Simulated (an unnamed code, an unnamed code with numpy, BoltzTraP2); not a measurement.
# Strain and the band edges of BeH2 (invented, CdI2 type), part 2 of 2

What does a small strain do to the gap and valleys of BeH2 (invented, CdI2 type)? The cell was relaxed beforehand at this level; its volume lies 36.5 % under that of the starting entry.

unnamed code; DFT PBEsol, scalar-relativistic, plane waves, PAW.

So far. Step 5 (Strained cell: uniform, -0.5 %): The pressure is 0.82 GPa.

### Step 8. Strained cell: along z, +0.5 %

A stretch along z gives the potentials and stresses for that axis.

The cell differs from the one that the last finished run ended in (a 2.299 → 2.310 Å, c 4.102 → 4.123 Å; other edges change by under 0.2 %).

input.yaml

```yaml
crystal:
  lattice:
    - [2.3101472029, 2.549e-07, 0.0]
    - [-1.1550738222, 2.0006460368, 0.0]
    - [0.0, 0.0, 4.1226763245]
  atoms:
    - { symbol: Be, position: [0.0, 0.0, 0.0] }
    - { symbol: H, position: [0.3333333333, 0.6666666667, 0.2150686024] }
    - { symbol: H, position: [0.6666666667, 0.3333333333, 0.7849313976] }
kpoints:
  mp_grid: { grid: [9, 9, 4] }
hamiltonian:
  xc: pbesol
scf:
  occupations: { method: gaussian, width: 0.01 }
  n_extra_bands: 6
output:
  forces: true
  stress: true
  eigenvalues: true
  eigenstates:
    kpoints:
      - [-0.436096359, 0.436096359, 0.339033413]
      - [0.0, -0.436096359, 0.339033413]
      - [-0.436096359, 0.0, -0.339033413]
      - [-0.487302075, 0.244040197, 0.000659609]
      - [-0.243261878, -0.244040197, 0.000659609]
      - [-0.487302075, 0.243261878, -0.000659609]
      - [-0.243261878, 0.487302075, -0.000659609]
      - [-0.244040197, -0.243261878, -0.000659609]
      - [0.244040197, -0.487302075, -0.000659609]
  write_potential: true
  volumetric_format: npy
relax:
  adjacent_minimum: "off"
  f_tol: 0.002
  max_steps: 30
```

Launch:

```console
> dft run input.yaml --threads 2 --pin off --max-ram 5120MiB --backend cpu --events-out ev --progress --plain --runs-dir out
```

Numbers of over 12 decimals in the logs are rounded to 6 here.

The program printed:

```text
[...]
Crystal: 3 atoms, lattice volume = 19.054 Å³
Basis set: ecut = 420 eV, 373 PW (Γ), exchange–correlation on 32×32×60 points (8 copies of the dense FFT grid, shifted against one another)
Bands: 8, of which v1, the nominal top of the filled ones, is band 2 counted from 1 (1 counted from 0)
Symmetry: 12 space group operations
[...]
k-points: 43 of 324
[...]
P = ⅓ Tr σ = -0.0211 GPa (-0.211 kbar)
--- Band table (eV; the first three rows and the last of 43) ---
[...]
--- Relaxed structure (3 steps of the walk, 3 accepted, 0 SCFs on fresh bases) ---
  F+E_penalty+E_count = -121.56004446 eV   max|allowed force component| = 2.773e-5 eV/Å
  atoms:
    - { symbol: Be, position: [0, 0, 0] }
    - { symbol: H, position: [0.333333, 0.666667, 0.213990] }
    - { symbol: H, position: [0.666667, 0.333333, 0.786010] }
[key lines of the parts left out:]
SCF converged after 4 iterations
Free energy (F): -121.560044 eV
Fermi energy:    2.975601 eV
```

Run time: 0.98 s. Hardware: 2 threads of Arm Neoverse V2, shared host; peak memory 0.25 GiB.

From the run's Fermi level; bands 1 to 2 are filled. Levels at the listed points:

```
     k1       k2        k3  band 1 (eV)  band 2 (eV)  band 3 (eV)  band 4 (eV)  band 5 (eV)
-0.4361   0.4361     0.339       -6.815       -2.237        1.863        5.375         10.9
      0  -0.4361     0.339       -6.815       -2.237        1.863        5.375         10.9
-0.4361        0    -0.339       -6.815       -2.237        1.863        5.375         10.9
-0.4873    0.244   7.00e-4       -6.966       -1.875        3.838        5.631        8.601
-0.2433   -0.244   7.00e-4       -6.966       -1.875        3.838        5.631        8.601
-0.4873   0.2433  -7.00e-4       -6.966       -1.875        3.838        5.631        8.601
-0.2433   0.4873  -7.00e-4       -6.966       -1.875        3.838        5.631        8.601
 -0.244  -0.2433  -7.00e-4       -6.966       -1.875        3.838        5.631        8.601
  0.244  -0.4873  -7.00e-4       -6.966       -1.875        3.838        5.631        8.601
```

### Step 9. Strained cell: along z, -0.5 %

The opposite sign, so that central differences cancel the even orders.

The cell differs from the one that the last finished run ended in (c 4.123 → 4.082 Å).

Changes to input.yaml since step 8:

```diff
@@ -4,3 +4,3 @@
     - [-1.1550738222, 2.0006460368, 0.0]
-    - [0.0, 0.0, 4.1226763245]
+    - [0.0, 0.0, 4.0816546696]
   atoms:
```

The program printed:

```text
[...]
Crystal: 3 atoms, lattice volume = 18.865 Å³
Basis set: ecut = 420 eV, 373 PW (Γ), exchange–correlation on 32×32×60 points (8 copies of the dense FFT grid, shifted against one another)
Bands: 8, of which v1, the nominal top of the filled ones, is band 2 counted from 1 (1 counted from 0)
Symmetry: 12 space group operations
[...]
k-points: 43 of 324
[...]
P = ⅓ Tr σ = 0.0283 GPa (0.283 kbar)
--- Band table (eV; the first three rows and the last of 43) ---
[...]
--- Relaxed structure (3 steps of the walk, 3 accepted, 0 SCFs on fresh bases) ---
  F+E_penalty+E_count = -121.55995391 eV   max|allowed force component| = 1.929e-5 eV/Å
  atoms:
    - { symbol: Be, position: [0, 0, 0] }
    - { symbol: H, position: [0.333333, 0.666667, 0.216108] }
    - { symbol: H, position: [0.666667, 0.333333, 0.783892] }
[key lines of the parts left out:]
SCF converged after 4 iterations
Free energy (F): -121.559954 eV
Fermi energy:    3.047273 eV
```

It took 0.93 s on 2 threads; peak memory 0.25 GiB; 1.6 s of CPU time.

From the run's Fermi level; bands 1 to 2 are filled. Levels at the listed points:

```csv
k1,k2,k3,band 1 (eV),band 2 (eV),band 3 (eV),band 4 (eV),band 5 (eV)
-0.4361,0.4361,0.339,-6.811,-2.237,1.833,5.37,10.9
0,-0.4361,0.339,-6.811,-2.237,1.833,5.37,10.9
-0.4361,0,-0.339,-6.811,-2.237,1.833,5.37,10.9
-0.4873,0.244,7.00e-4,-6.981,-1.854,3.868,5.611,8.621
-0.2433,-0.244,7.00e-4,-6.981,-1.854,3.868,5.611,8.621
-0.4873,0.2433,-7.00e-4,-6.981,-1.854,3.868,5.611,8.621
-0.2433,0.4873,-7.00e-4,-6.981,-1.854,3.868,5.611,8.621
-0.244,-0.2433,-7.00e-4,-6.981,-1.854,3.868,5.611,8.621
0.244,-0.4873,-7.00e-4,-6.981,-1.854,3.868,5.611,8.621
```

### Step 10. Deformation potentials

Levels of different cells share no zero. Differences between bands need none; single edges are taken against the potential at the nuclei.

This step: DFT PBEsol, scalar-relativistic, plane waves, PAW (unnamed code with numpy post-processing).

Numbers from this step:

```
conduction volume potential             : -0.1 eV, from the electrostatic potential at the nuclei
valence volume potential                : -0.96 eV, from the electrostatic potential at the nuclei
longitudinal constants                  : 203.5, 203.5, 18.4 GPa, along x, y and z of the run's Cartesian frame, ions relaxed
modulus for uniform scaling (Voigt)     : 53.5 GPa
bulk modulus                            : 15.5 GPa
volume deformation potential of the gap : 0.86 eV, dE_gap/dlnV
pressure coefficient of the gap         : -269.3 meV/GPa
```

Central differences at +-0.005; hydro per unit volume strain; mean over a degenerate set; potential at the nuclei: smooth potential under a Gaussian of 0.2 Å, mean over atoms; neither reference gives absolute potentials. Deformation, by row:

| strain | band | point | kx (Å⁻¹) | ky (Å⁻¹) | kz (Å⁻¹) | dE/d(strain), from the electrostatic potential at the nuclei (eV) | the same from the deepest semicore band (eV) | lowest branch less the mean (eV) | highest branch less the mean (eV) |
| --- | --- | --- | --- | --- | --- | --- | --- | --- | --- |
| hydro | conduction | (0,0.44,-0.34) | -1.186 | 0.685 | 0.519 | -0.1 | - | - | - |
| hydro | valence | Γ-K 0.73 | -1.325 | 0.001 | 0.001 | -0.96 | - | - | - |
| xx | conduction | (0,0.44,-0.34) | -1.186 | 0.685 | 0.519 | -5.935 | - | - | - |
| xx | conduction | (0,0.44,-0.34) | 0 | -1.37 | 0.519 | 6.616 | - | - | - |
| xx | valence | Γ-K 0.73 | -1.325 | 0.001 | 0.001 | -4.397 | - | - | - |
| xx | valence | Γ-K 0.73 | -0.662 | -1.148 | 0.001 | 1.627 | - | - | - |
| xx | valence | Γ-K 0.73 | -0.664 | -1.147 | -0.001 | 1.594 | - | - | - |
| zz | conduction | (0,0.44,-0.34) | -1.186 | 0.685 | 0.519 | 3.111 | - | - | - |
| zz | valence | Γ-K 0.73 | -1.325 | 0.001 | 0.001 | -1.97 | - | - | - |

One per cent more volume, by uniform scaling, moves the gap of 3.71 eV by +9 meV.

### Step 11. Outcome

```json
{"conduction volume potential": "-0.1 eV, from the electrostatic potential at the nuclei", "valence volume potential": "-0.96 eV, from the electrostatic potential at the nuclei", "longitudinal constants": "203.5, 203.5, 18.4 GPa, along x, y and z of the run's Cartesian frame, ions relaxed", "modulus for uniform scaling (Voigt)": "53.5 GPa", "bulk modulus": "15.5 GPa", "volume deformation potential of the gap": "0.86 eV, dE_gap/dlnV", "pressure coefficient of the gap": "-269.3 meV/GPa"}
```

The gap changes by 0.86 eV per unit of uniform volume strain, and by -269 meV per GPa of hydrostatic pressure. Uniform shrinking of the cell narrows the gap. Pressure strains the axes unevenly, the soft one most, so the pressure coefficient follows from the strain along each axis and is not the volume potential over the bulk modulus. Differences between bands need no reference. Shifts of a single edge depend on the reference, and the one used here is not absolute. The structure was built on a prototype and is not known to exist; its stability against other structures was not tested. Below cubic symmetry pressure strains the axes unequally, so the pressure coefficient is built from the potentials along the axes and differs from −a/B.

[Launcher and loader lines and one remark on files are left out of these logs.]

[Logs are printed without paths, hosts, clocks, repeated set-up lines and the standing remarks that a program may print on its own settings, such as how far it seeks lower states.]

[Hosts, paths, dates, database ids (printed as entryN), source tags and the programs' standing remarks are cut or masked in the printed files.]
